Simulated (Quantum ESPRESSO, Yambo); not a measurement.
BiTeBr (1T monolayer (Janus)), treated twice.

The cell holds 3 atoms: 1 Bi, 1 Te and 1 Br. Its edges and angles: a = 4.349 Å, b = 4.349 Å, c = 16.000 Å, α = 90.0°, β = 90.0°, γ = 120.0°. Vacuum lies along c.

```xyz
3
Lattice="4.3493 0.0000 0.0000 -2.1746 3.7666 0.0000 0.0000 0.0000 16.0000" Properties=species:S:1:pos:R:3
Bi    0.0000    0.0000    8.0228
Te    0.0000    2.5110    9.7721
Br    2.1746    1.2555    6.2051
```

The structure was relaxed with PBE. The runs that relaxed it are not among those shown. Spin-orbit coupling is left out unless a run names it.

The first (Yambo, G0W0 on PBE, norm-conserving files, 6×6×1 mesh, 194 bands, screening to 108.8 eV, Godby-Needs plasmon pole) moved the gap on the mesh from 1.64 eV to 2.84 eV.

**Question.** What gap does the second give (Yambo, one-shot Hartree-Fock on PBE, norm-conserving files, 6×6×1 mesh, 194 bands, static)?

6.68 eV, that is +3.84 eV from the first. Without screening, exchange opens the gap far too much.

Where an edge is built on 6p states of lead, bismuth or thallium, scalar-relativistic gaps usually stand too wide, by a few tenths to over one eV.

The many-body steps are scalar-relativistic: spin-orbit coupling is not in them.

Wall times in the study that this comes from, which may hold more runs than are used here (BiTeBr, 3 atoms, cutoff 88 Ry), all on 8 MPI ranks of Arm Neoverse V2, shared host:

| program | run | level | k-mesh | bands | screening cutoff | frequencies | wall time |
| --- | --- | --- | --- | --- | --- | --- | --- |
| Quantum ESPRESSO's pw.x | SCF | PBE | 9×9×1 | – | – | – | 39 s |
| Quantum ESPRESSO's pw.x | states at fixed density | PBE | 6×6×1 | 380 | – | – | 2.6 min |

Each time is that of one step. Some steps read the files of earlier runs, which need not all be listed here.

[Paths, hosts, dates, memory and timing lines, banners, echoed tables and standing remarks are left out of the program output.]

[Logs are printed without paths, hosts, clocks, repeated set-up lines and the standing remarks that a program may print on its own settings, such as how far it seeks lower states.]

[Runs of the session that timed out or met a known fault of the program may be left out.]

[Hosts, paths, dates, database ids (printed as entryN), source tags and the programs' standing remarks are cut or masked in the printed files.]

[This study's Quantum ESPRESSO runs used version 7.5.]
